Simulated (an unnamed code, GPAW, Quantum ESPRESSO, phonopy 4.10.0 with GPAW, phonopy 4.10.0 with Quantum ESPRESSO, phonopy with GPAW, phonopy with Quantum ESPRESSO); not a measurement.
# PtSe2 (P-3m1): what a setting does to phonons from forces

Wanted: convergence of finite-displacement phonons of PtSe2 (P-3m1).

Method: DFT LDA, plane waves, GBRV ultrasoft pseudopotentials (first level), in Quantum ESPRESSO 7.5.

### 1. The structure

The cell holds 3 atoms: 1 Pt and 2 Se. Cell: a = 3.650 Å, b = 3.650 Å, c = 20.000 Å, α = 90.0°, β = 90.0°, γ = 120.0°. Vacuum lies along c.

### 2. A first look

A cheap run with smearing and empty bands tells whether the crystal has a gap, which sets the smearing width and the k meshes later on.

This step: DFT LDA, scalar-relativistic, plane waves, PAW; PAW set soft_1 (unnamed code).

input.yaml

```yaml
crystal:
  lattice:
    - [3.65, 0.0, 0.0]
    - [-1.825, 3.16099, 0.0]
    - [0.0, 0.0, 20.0]
  atoms:
    - { symbol: Pt, position: [0.0, 0.0, 0.5] }
    - { symbol: Se, position: [0.333333, 0.666667, 0.57659] }
    - { symbol: Se, position: [0.666667, 0.333333, 0.42341] }
kpoints:
  mp_grid: { grid: [6, 6, 1] }
hamiltonian:
  xc: lda
  pseudopotentials: { kind: paw, paw: { folder: soft_1 }, xc_functional: pbe }
scf:
  occupations: { method: gaussian, width: 0.1 }
output:
  forces: true
  stress: true
  eigenvalues: true
```

On the command line:

```
$ dft run input.yaml --threads 4 --pin off --max-ram 9216MiB --backend cpu --events-out ev --progress --plain --runs-dir out
```

Numbers of over 12 decimals in the logs are rounded to 6 here.

The program printed:

```text
Warning: the atoms were moved onto the symmetric positions of the space group found under crystal.symmetry.tolerance 1.0e-5 (fractional; no operation is sought that the atoms, as they stand in a round, miss by more than twice it, and no atom is moved by as much as it), and the run uses the moved positions. Before a round's move an operation carried an atom to 3.65e-6 Å from where it should land, the largest such dist [...]
Engine: dft, x86_64-unknown-linux-gnu
Pseudopotentials: kind: paw
Pseudopotential: Pt, paw, valence charge 18, recommended cutoff 420 eV (normal), soft_1/Pt.paw
Pseudopotential: Se, paw, valence charge 16, recommended cutoff 420 eV (normal), soft_1/Se.paw
Functional definition: SPW92
  exchange = slater_x
  correlation = pw_c
Crystal: 3 atoms, lattice volume = 230.752 Å³
Basis set: ecut = 420 eV, 4411 PW (Γ)
[...]
E_smearing   = -0.000000  (= −TS)
  E_closure    = 0.000000  (closes the sum)
  Σ components = -23013.216113   (vs F -23013.216113, Δ=0.00e0)
--- Forces (eV/Å), atoms counted from 1 ---
  atom   1  Pt     0.00000000     0.00000000     0.00000000
  atom   2  Se    -0.00000000    -0.00000000    -2.32511735
  atom   3  Se     0.00000000     0.00000000     2.32511735
  max |Σ_I F_I| component: 1.45e-18 eV/Å
--- Stress (GPa, compression-positive) ---
       -2.910139       0.000000      -0.000000
        0.000000      -2.910139      -0.000000
       -0.000000      -0.000000      -4.944416
  P = ⅓ Tr σ = -3.5882 GPa (-35.882 kbar)
--- Band table (eV; the first three rows and the last of 7) ---
  k-point 0: bands = [... 21 lower, -2.8895, -2.3195, -0.8941, -0.8941, 1.3012, 1.3012, 2.8658, 4.1893, ... 1 higher]
  k-point 1: bands = [... 21 lower, -3.2868, -1.9634, -1.3864, -0.9537, 0.0767, 1.0352, 3.8311, 4.5644, ... 1 higher]
  k-point 2: bands = [... 21 lower, -3.5117, -2.8240, -1.8523, -1.5860, 0.2895, 0.9297, 3.4211, 4.9136, ... 1 higher]
  k-point 6: bands = [... 21 lower, -3.6609, -3.1317, -2.0081, -2.0081, 0.2110, 0.2110, 3.7847, 6.2890, ... 1 higher]
[key lines of the parts left out:]
SCF converged after 9 iterations
Free energy (F): -23013.216113 eV
Fermi energy:    -0.423818 eV
```

Elapsed: 1.4 s, on 4 threads of Intel Xeon at 2.70GHz, shared host; peak memory 0.52 GiB.

Numbers from this step:

```yaml
gap_on_the_k_mesh: 0.9608 eV
area_per_atom: 3.846 Å²
```

A gap of 0.96 eV opens on this mesh, so the crystal is taken as an insulator.

### 3. Relaxing the cell, Quantum ESPRESSO LDA

A level has its own equilibrium cell, which is sought here; levels that aren't relaxed below take the first one's cell. Plane waves with GBRV ultrasoft potentials: the basis doesn't move with the atoms and converges with the cutoff.

This step: DFT LDA, plane waves, GBRV ultrasoft pseudopotentials (Quantum ESPRESSO 7.5).

relax.py

```python
import os
import numpy as np
from ase.io import read, write
from ase.calculators.espresso import Espresso, EspressoProfile
from ase.constraints import FixSymmetry
from ase.optimize import BFGS
from ase.filters import FrechetCellFilter

def calculator(label):
    return Espresso(profile=EspressoProfile(command='mpirun -n 4 pw.x -nk 4', pseudo_dir=os.path.abspath('pseudo')), directory=label,
                    pseudopotentials={'Pt': 'Pt.upf', 'Se': 'Se.upf'}, kpts=(9, 9, 1),
                    input_data=dict(ecutwfc=54.0, ecutrho=324.0, occupations='smearing', smearing='gaussian', degauss=0.002, conv_thr=1e-10,
                                    mixing_beta=0.7, electron_maxstep=200, tprnfor=True, tstress=True, disk_io='none'))

atoms = read('POSCAR')
atoms.set_constraint(FixSymmetry(atoms, symprec=1e-3))
atoms.calc = calculator('relax')
opt = BFGS(FrechetCellFilter(atoms, mask=[1, 1, 0, 0, 0, 1]), trajectory='relax.traj')
if not opt.run(fmax=0.002, steps=80):
    raise RuntimeError('relaxation not converged')
print('cell', atoms.cell.cellpar().round(4), 'volume per atom', round(atoms.get_volume() / len(atoms), 4))
```

POSCAR

```
Pt Se
 1.0000000000000000
     3.6499999999999999    0.0000000000000000    0.0000000000000000
    -1.8250000000000000    3.1609900000000000    0.0000000000000000
     0.0000000000000000    0.0000000000000000   20.0000000000000000
 Pt  Se 
   1   2
Direct
  0.0000000000000000  0.0000000000000000  0.5000000000000000
  0.3333330000000000  0.6666670000000000  0.5765900000000000
  0.6666670000000000  0.3333330000000000  0.4234100000000000
```

On the command line:

```
$ python relax.py
```

The program printed:

```text
[banners, grids, parts of the stress and lines that vanish by symmetry left out]
[clock times left out]
Step          Energy          fmax
BFGS:    0    -4043.774108        2.320136
BFGS:    1    -4043.965829        1.944912
BFGS:    2    -4044.228614        1.205060
BFGS:    3    -4044.274857        0.408384
[...]
BFGS:    7    -4044.349043        0.002620
BFGS:    8    -4044.349049        0.000051
cell [  3.6708   3.6708  20.      90.      90.     120.    ] volume per atom 77.7959
```

Hardware: 4 MPI ranks.

The steps of the relaxation:

| step | energy less that of the first step (eV) | largest force (eV/Å) | volume (Å³) |
| --- | --- | --- | --- |
| 1 | 0.0000 | 2.3201 | 230.75 |
| 2 | -0.1917 | 1.9449 | 227.65 |
| 3 | -0.4545 | 0.3940 | 215.86 |
| 4 | -0.5007 | 0.4084 | 220.21 |
| 5 | -0.5114 | 0.3311 | 220.88 |
| 6 | -0.5712 | 0.1242 | 230.75 |
| 7 | -0.5746 | 0.0516 | 232.88 |
| 8 | -0.5749 | 0.0026 | 233.39 |
| 9 | -0.5749 | 0.0001 | 233.39 |

| cell as run | before | after | change |
| --- | --- | --- | --- |
| a (Å) | 3.650 | 3.671 | +0.6 % |
| b (Å) | 3.650 | 3.671 | +0.6 % |

The atoms that moved most (Å, along periodic axes as changes of fractional coordinates times the final cell, across vacuum about the mean position):

| atom | dx | dy | dz | length |
| --- | --- | --- | --- | --- |
| Se2 | 0.000 | 0.000 | -0.239 | 0.239 |
| Se3 | 0.000 | 0.000 | 0.239 | 0.239 |

The relaxed structure:

```cif
data_structure
_symmetry_space_group_name_H-M 'P 1'
_symmetry_Int_Tables_number 1
_cell_length_a 3.6708
_cell_length_b 3.6708
_cell_length_c 20.0000
_cell_angle_alpha 90.000
_cell_angle_beta 90.000
_cell_angle_gamma 120.000
_cell_volume 233.39
loop_
_atom_site_label
_atom_site_type_symbol
_atom_site_fract_x
_atom_site_fract_y
_atom_site_fract_z
_atom_site_occupancy
Pt1 Pt 0.00000 0.00000 0.50000 1
Se2 Se 0.33333 0.66667 0.56463 1
Se3 Se 0.66667 0.33333 0.43537 1
```

Worked out from the results:

- area per atom: 3.89 Å²

The cutoff is raised for this step, since the stress converges more slowly than the forces and a low one would shrink the cell.

### 4. Displaced cells, Quantum ESPRESSO LDA (own cell)

At the zone centre all cells move alike, so single atoms of the unit cell are moved, by 0.02 Å along the few directions that symmetry leaves unlike. A plane-wave run of another program serves as the yardstick of the series.

forces.py

```python
import os
import numpy as np
from ase.io import read, write
from ase.calculators.espresso import Espresso, EspressoProfile
from glob import glob

def calculator(label):
    return Espresso(profile=EspressoProfile(command='mpirun -n 4 pw.x -nk 4', pseudo_dir=os.path.abspath('pseudo')), directory=label,
                    pseudopotentials={'Pt': 'Pt.upf', 'Se': 'Se.upf'}, kpts=(9, 9, 1),
                    input_data=dict(ecutwfc=40.0, ecutrho=240.0, occupations='smearing', smearing='gaussian', degauss=0.002, conv_thr=1e-10,
                                    mixing_beta=0.7, electron_maxstep=200, tprnfor=True, tstress=False, disk_io='none'))

forces = []
for name in sorted(glob('POSCAR-*')):
    atoms = read(name, format='vasp')
    atoms.calc = calculator(name.replace('POSCAR', 'disp'))
    forces.append(atoms.get_forces())
    print(name, 'energy', round(atoms.get_potential_energy(), 6), 'eV  largest force', round(float(abs(forces[-1]).max()), 5), 'eV/A', flush=True)
np.save('forces.npy', np.array(forces))
```

POSCAR

```
Pt Se
 1.0000000000000000
     3.6707822863963169    0.0000000000000000    0.0000000000000000
    -1.8353911181981581    3.1789907262148920    0.0000000000000000
     0.0000000000000000    0.0000000000000000   20.0000000000000000
 Pt  Se 
   1   2
Direct
  0.0000000000000000  0.0000000000000000  0.5000000000000000
  0.3333333333333333  0.6666666666666666  0.5646261000000000
  0.6666666666666666  0.3333333333333333  0.4353739000000000
```

displace.py

```python
import phonopy
from phonopy.interface.calculator import read_crystal_structure, write_supercells_with_displacements

cell, info = read_crystal_structure('POSCAR', interface_mode='vasp')
ph = phonopy.Phonopy(cell, supercell_matrix=[1, 1, 1], primitive_matrix='P')
ph.generate_displacements(distance=0.02, is_diagonal=False)
write_supercells_with_displacements('vasp', ph.supercell, ph.supercells_with_displacements)
ph.save('phonopy_disp.yaml')
print(len(ph.supercells_with_displacements), 'displaced supercells of', len(ph.supercell), 'atoms')
```

On the command line:

```
$ python displace.py
$ python forces.py
```

The program printed:

```text
POSCAR-001 energy -4044.32286 eV  largest force 0.3419 eV/A
POSCAR-002 energy -4044.322735 eV  largest force 0.3527 eV/A
POSCAR-003 energy -4044.324436 eV  largest force 0.18174 eV/A
POSCAR-004 energy -4044.324169 eV  largest force 0.20933 eV/A
POSCAR-005 energy -4044.324001 eV  largest force 0.2217 eV/A
```

The largest force components lie between 0.18 and 0.35 eV/Å. The forces are taken at 40 Ry, well under the cutoff of the relaxation, so they carry a larger basis error.

### 5. From forces to phonons, Quantum ESPRESSO LDA (own cell)

Forces over shifts give the constants, symmetry fills in the rest, and the drift of the forces is removed so that the acoustic modes vanish at Γ.

phonons.py

```python
import numpy as np
import phonopy

ph = phonopy.load('phonopy_disp.yaml', produce_fc=False, is_nac=False)
f = np.load('forces.npy')
ph.forces = f - f.mean(axis=1, keepdims=True)
ph.produce_force_constants()
ph.symmetrize_force_constants()
ph.run_qpoints([[0, 0, 0]])
print('THz', np.round(ph.qpoints.frequencies[0], 3))
ph.set_irreps([0, 0, 0], degeneracy_tolerance=0.05)
ph.show_irreps()
```

On the command line:

```
$ python phonons.py
```

The program printed:

```text
THz [-0.     0.     0.     5.458  5.458  6.278  6.919  6.919  7.028]

-------------------------------
  Irreducible representations
-------------------------------
q-point: [0. 0. 0.]
Point group: -3m
Point group at q-point: -3m

Original rotation matrices:

     1         2         3         4         5         6
 --------  --------  --------  --------  --------  --------
  1  0  0  -1  0  0   0 -1  0   0  1  0  -1  1  0   1 -1  0
  0  1  0   0 -1  0   1 -1  0  -1  1  0  -1  0  0   1  0  0
  0  0  1   0  0 -1   0  0  1   0  0 -1   0  0  1   0  0 -1

     7         8         9        10        11        12
 --------  --------  --------  --------  --------  --------
  0  1  0   0 -1  0   1 -1  0  -1  1  0  -1  0  0   1  0  0
  1  0  0  -1  0  0   0 -1  0   0  1  0  -1  1  0   1 -1  0
  0  0 -1   0  0  1   0  0 -1   0  0  1   0  0 -1   0  0  1

Transformation matrix:

 1.000  0.000  0.000
 0.000  1.000  0.000
 0.000  0.000  1.000

Rotation matrices after transformation matrix:

     E         i        C3        S6        C3        S6
 --------  --------  --------  --------  --------  --------
  1  0  0  -1  0  0   0 -1  0   0  1  0  -1  1  0   1 -1  0
  0  1  0   0 -1  0   1 -1  0  -1  1  0  -1  0  0   1  0  0
  0  0  1   0  0 -1   0  0  1   0  0 -1   0  0  1   0  0 -1

    C2'       sgd       C2'       sgd       C2'       sgd
 --------  --------  --------  --------  --------  --------
  0  1  0   0 -1  0   1 -1  0  -1  1  0  -1  0  0   1  0  0
  1  0  0  -1  0  0   0 -1  0   0  1  0  -1  1  0   1 -1  0
  0  0 -1   0  0  1   0  0 -1   0  0  1   0  0 -1   0  0  1

Character table:

  1 (  -0.000): Not found. Try adjusting tolerance value in IRREPS.
    ( 3,   0.0) ( 3, 180.0) ( 0,   0.0) ( 0,   0.0) ( 0,   0.0) ( 0,   0.0)
    ( 1, 180.0) ( 1,   0.0) ( 1, 180.0) ( 1,   0.0) ( 1, 180.0) ( 1,   0.0)

  4 (   5.458): Eg
    ( 2,   0.0) ( 2,   0.0) ( 1, 180.0) ( 1, 180.0) ( 1, 180.0) ( 1, 180.0)
    ( 0,   0.0) ( 0,   0.0) ( 0,   0.0) ( 0,   0.0) ( 0,   0.0) ( 0,   0.0)

  6 (   6.278): A1g
    ( 1,   0.0) ( 1,   0.0) ( 1,   0.0) ( 1,   0.0) ( 1,   0.0) ( 1,   0.0)
    ( 1,   0.0) ( 1,   0.0) ( 1,   0.0) ( 1,   0.0) ( 1,   0.0) ( 1,   0.0)

  7 (   6.919): Eu
    ( 2,   0.0) ( 2, 180.0) ( 1, 180.0) ( 1,   0.0) ( 1, 180.0) ( 1,   0.0)
    ( 0,   0.0) ( 0,   0.0) ( 0,   0.0) ( 0,   0.0) ( 0,   0.0) ( 0,   0.0)

  9 (   7.028): A2u
    ( 1,   0.0) ( 1, 180.0) ( 1,   0.0) ( 1, 180.0) ( 1,   0.0) ( 1, 180.0)
    ( 1, 180.0) ( 1,   0.0) ( 1, 180.0) ( 1,   0.0) ( 1, 180.0) ( 1,   0.0)
```

Worked out from the results:

```
highest optical zone-centre mode (no LO-TO term) : 234.4 cm⁻¹
lowest optical zone-centre mode                  : 182.1 cm⁻¹
```

No LO-TO term; unit eigenvectors of the mass-weighted matrix. Modes at Γ, with each element's share of the kinetic energy:

| mode | frequency (cm⁻¹) | Pt % | Se % |
| --- | --- | --- | --- |
| 1 | 0.0 | 55 | 45 |
| 2 | 0.0 | 55 | 45 |
| 3 | 0.0 | 55 | 45 |
| 4 | 182.1 | 0 | 100 |
| 5 | 182.1 | 0 | 100 |
| 6 | 209.4 | 0 | 100 |
| 7 | 230.8 | 45 | 55 |
| 8 | 230.8 | 45 | 55 |
| 9 | 234.4 | 45 | 55 |

Displacements in mode 5 (182.1 cm⁻¹), the largest set to 1:
```
Pt1  0.00  0.00  0.00
Se2 -1.00  0.00  0.00
Se3  1.00  0.00  0.00
```

Displacements in mode 9 (234.4 cm⁻¹), the largest set to 1:
```
Pt1  0.00  0.00  0.81
Se2  0.00  0.00 -1.00
Se3  0.00  0.00 -1.00
```

The lowest optical mode at Γ lies at 182 cm⁻¹.

### 6. Displaced cells, smearing 0.1 eV

With a gap this wide the smearing should not matter, which the series tests. Atomic orbitals (sz(dzp)) on a grid make a smaller and less complete basis than plane waves.

This step: DFT LDA, scalar-relativistic, numerical atomic orbitals (sz(dzp)), GPAW PAW setups (GPAW 26.7.0).

forces.py

```python
import os
import numpy as np
from ase.io import read, write
from gpaw import GPAW, FermiDirac
from glob import glob
from ase.parallel import parprint, world

def calculator(label):
    return GPAW(mode='lcao', basis='sz(dzp)', h=0.14, xc='LDA', kpts={'size': (9, 9, 1), 'gamma': True},
                occupations=FermiDirac(0.1), convergence={'density': 1e-7}, maxiter=200, txt=label + '.txt')

forces = []
for name in sorted(glob('POSCAR-*')):
    atoms = read(name, format='vasp')
    atoms.calc = calculator(name.replace('POSCAR', 'disp'))
    forces.append(atoms.get_forces())
    parprint(name, 'energy', round(atoms.get_potential_energy(), 6), 'eV  largest force', round(float(abs(forces[-1]).max()), 5), 'eV/A', flush=True)
if world.rank == 0:
    np.save('forces.npy', np.array(forces))
```

POSCAR is that of step 4.

displace.py is that of step 4.

On the command line:

```
$ python displace.py
$ mpirun -n 4 gpaw python forces.py
```

The program printed:

```text
POSCAR-001 energy -14.462109 eV  largest force 1.26536 eV/A
POSCAR-002 energy -14.461879 eV  largest force 1.49073 eV/A
POSCAR-003 energy -14.464414 eV  largest force 1.26168 eV/A
POSCAR-004 energy -14.488965 eV  largest force 1.22255 eV/A
POSCAR-005 energy -14.438917 eV  largest force 1.4898 eV/A
```

The largest force components lie between 1.2 and 1.5 eV/Å.

### 7. From forces to phonons, smearing 0.1 eV

phonons.py is that of step 5.

On the command line:

```
$ python phonons.py
```

The program printed:

```text
THz [-0.    -0.    -0.     5.916  5.916  6.716  7.815  7.815  7.93 ]

-------------------------------
  Irreducible representations
-------------------------------
q-point: [0. 0. 0.]
Point group: -3m
Point group at q-point: -3m

Original rotation matrices:

     1         2         3         4         5         6
 --------  --------  --------  --------  --------  --------
  1  0  0  -1  0  0   0 -1  0   0  1  0  -1  1  0   1 -1  0
  0  1  0   0 -1  0   1 -1  0  -1  1  0  -1  0  0   1  0  0
  0  0  1   0  0 -1   0  0  1   0  0 -1   0  0  1   0  0 -1

     7         8         9        10        11        12
 --------  --------  --------  --------  --------  --------
[...]
Transformation matrix:

 1.000  0.000  0.000
 0.000  1.000  0.000
 0.000  0.000  1.000

Rotation matrices after transformation matrix:

     E         i        C3        S6        C3        S6
 --------  --------  --------  --------  --------  --------
[...]
C2'       sgd       C2'       sgd       C2'       sgd
 --------  --------  --------  --------  --------  --------
[...]
1  0  0  -1  0  0   0 -1  0   0  1  0  -1  1  0   1 -1  0
  0  0 -1   0  0  1   0  0 -1   0  0  1   0  0 -1   0  0  1

Character table:

  1 (  -0.000): Not found. Try adjusting tolerance value in IRREPS.
    ( 3,   0.0) ( 3, 180.0) ( 0,   0.0) ( 0,   0.0) ( 0,   0.0) ( 0,   0.0)
    ( 1, 180.0) ( 1,   0.0) ( 1, 180.0) ( 1,   0.0) ( 1, 180.0) ( 1,   0.0)

  4 (   5.916): Eg
    ( 2,   0.0) ( 2,   0.0) ( 1, 180.0) ( 1, 180.0) ( 1, 180.0) ( 1, 180.0)
[...]
6 (   6.716): A1g
[...]
7 (   7.815): Eu
[...]
9 (   7.930): A2u
    ( 1,   0.0) ( 1, 180.0) ( 1,   0.0) ( 1, 180.0) ( 1,   0.0) ( 1, 180.0)
    ( 1, 180.0) ( 1,   0.0) ( 1, 180.0) ( 1,   0.0) ( 1, 180.0) ( 1,   0.0)
```

The highest optical mode goes from 234 cm⁻¹ in the first run to 265 cm⁻¹ in the same cell.

### 8. Side by side: Quantum ESPRESSO LDA GBRV ultrasoft 40 (own cell) and GPAW LDA sz(dzp), width 0.1 eV

Modes are matched by rank at each shared wavevector, so modes of unlike symmetry can be paired where their order differs.

Numbers from this step:

| Property | Result |
| --- | --- |
| root-mean-square difference | 23.71 cm⁻¹ |
| largest difference | 30.12 cm⁻¹ |

Mode numbers are those of the first run; the acoustic modes at Γ are left out. Frequencies side by side, by row:

| q (reciprocal lattice) | mode | Quantum ESPRESSO LDA GBRV ultrasoft 40 (own cell) (cm⁻¹) | GPAW LDA sz(dzp), width 0.1 eV (cm⁻¹) |
| --- | --- | --- | --- |
| 0 0 0 | 4 | 182.1 | 197.3 |
| 0 0 0 | 5 | 182.1 | 197.3 |
| 0 0 0 | 6 | 209.4 | 224 |
| 0 0 0 | 7 | 230.8 | 260.7 |
| 0 0 0 | 8 | 230.8 | 260.7 |
| 0 0 0 | 9 | 234.4 | 264.5 |

The largest difference on the solved modes is 30.1 cm⁻¹, 13 % of the first level's highest frequency, between 234 and 265 cm⁻¹ as paired by rank.

### 9. Forces on displaced atoms, smearing 0.02 eV

forces.py, as its differences from that of step 6:

```diff
@@ -9,3 +9,3 @@
     return GPAW(mode='lcao', basis='sz(dzp)', h=0.14, xc='LDA', kpts={'size': (9, 9, 1), 'gamma': True},
-                occupations=FermiDirac(0.1), convergence={'density': 1e-7}, maxiter=200, txt=label + '.txt')
+                occupations=FermiDirac(0.02), convergence={'density': 1e-7}, maxiter=200, txt=label + '.txt')
```

POSCAR is that of step 6.

displace.py is that of step 6.

On the command line:

```
$ python displace.py
$ mpirun -n 4 gpaw python forces.py
```

The program printed:

```text
POSCAR-001 energy -14.462233 eV  largest force 1.2653 eV/A
POSCAR-002 energy -14.462006 eV  largest force 1.49073 eV/A
POSCAR-003 energy -14.464539 eV  largest force 1.26162 eV/A
POSCAR-004 energy -14.489094 eV  largest force 1.22249 eV/A
POSCAR-005 energy -14.439037 eV  largest force 1.48979 eV/A
```

The largest force components lie between 1.2 and 1.5 eV/Å.

(Continued in part 2 of 2.)

[Host names and launcher messages were left out of these logs when they were recorded.]

[Logs are printed without paths, hosts, clocks, repeated set-up lines and the standing remarks that a program may print on its own settings, such as how far it seeks lower states.]

[Hosts, paths, dates, database ids (printed as entryN), source tags and the programs' standing remarks are cut or masked in the printed files.]
